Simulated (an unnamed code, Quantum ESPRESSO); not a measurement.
Entries from a set of simulations; values are calculated unless marked as measured.

## Complex bands of SrZrO3, cubic perovskite type, lattice constant set to 4.096 Å

Symmetry: Pm-3m, No. 221, cubic system. The conventional cell has a = 4.096 Å, b = 4.096 Å, c = 4.096 Å, α = 90.00°, β = 90.00°, γ = 90.00°. Sr has 12 O at 2.90 Å nearest. Nearest to O lie 2 Zr at 2.05 Å and 4 Sr at 2.90 Å. Zr has 6 O at 2.05 Å nearest. Farther neighbours and most contacts between anions are not listed.

```yaml
method: plane-wave DFT, LDA, GBRV ultrasoft pseudopotentials (and 2 further levels or steps)
program: Quantum ESPRESSO 7.5 and the unnamed code
settings_of_one_run: cutoff 40 Ry, fixed occupations, nbnd 24, SCF threshold 1.00e-9 Ry, gbrv-lda-1.5 potentials, 6×6×6 k-mesh
notes: The structure was built from a prototype and need not be the compound’s stable phase. A semilocal gap is too small, often by a third to a half and by more in narrow-gap crystals, so real barriers decay faster. Spin-orbit coupling is left out; depending on the atoms that carry the levels of interest, it can split and shift them by tens to hundreds of meV.
gap_on_the_scf_mesh: 3.32 eV
smallest_kappa_at_mid_gap_among_the_four_k_points_at_the_zone_centre: 0.274 Å⁻¹
peak_of_the_smallest_kappa_in_the_stop_band_at_the_zone_centre: 0.288 Å⁻¹
peak_of_the_smallest_kappa_in_the_stop_band_at_1_over_2_0: 0.322 Å⁻¹
peak_of_the_smallest_kappa_in_the_stop_band_at_1_over_4_0: 0.308 Å⁻¹
energy_of_the_peak_at_the_zone_centre_over_the_highest_filled_level: 2.08 eV
peak_at_the_zone_centre_by_dft: 0.288 Å⁻¹
```

With a gap of 3.32 eV on the mesh, the smallest κ at mid-gap among the four k points, at the zone centre is 0.274 Å⁻¹ (LDA, GBRV ultrasoft). For a barrier with the Fermi level at mid-gap the slowest state found, at the zone centre, loses a factor of ten in probability every 4.2 Å or so.

Measured cost of this study's runs, whether or not they are used above (LDA, SrZrO3, 5 atoms), on shared hosts:

| program | run | k-mesh | cutoff | hardware | wall time |
| --- | --- | --- | --- | --- | --- |
| unnamed code | SCF and transmission | 6×6×6 | 420 eV | 2 threads of Arm Neoverse V1 | 36 s |

Each time is that of one step. Some steps read the files of earlier runs, which need not all be listed here.

[Logs are printed without paths, hosts, clocks, repeated set-up lines and the standing remarks that a program may print on its own settings, such as how far it seeks lower states.]

[Hosts, paths, dates, database ids (printed as entryN), source tags and the programs' standing remarks are cut or masked in the printed files.]

[Maps of the electrostatic potential energy from the unnamed code leave out the sawtooth potential of an applied field or a dipole correction, so their vacuum need not be flat; planar profiles and work functions include it.]
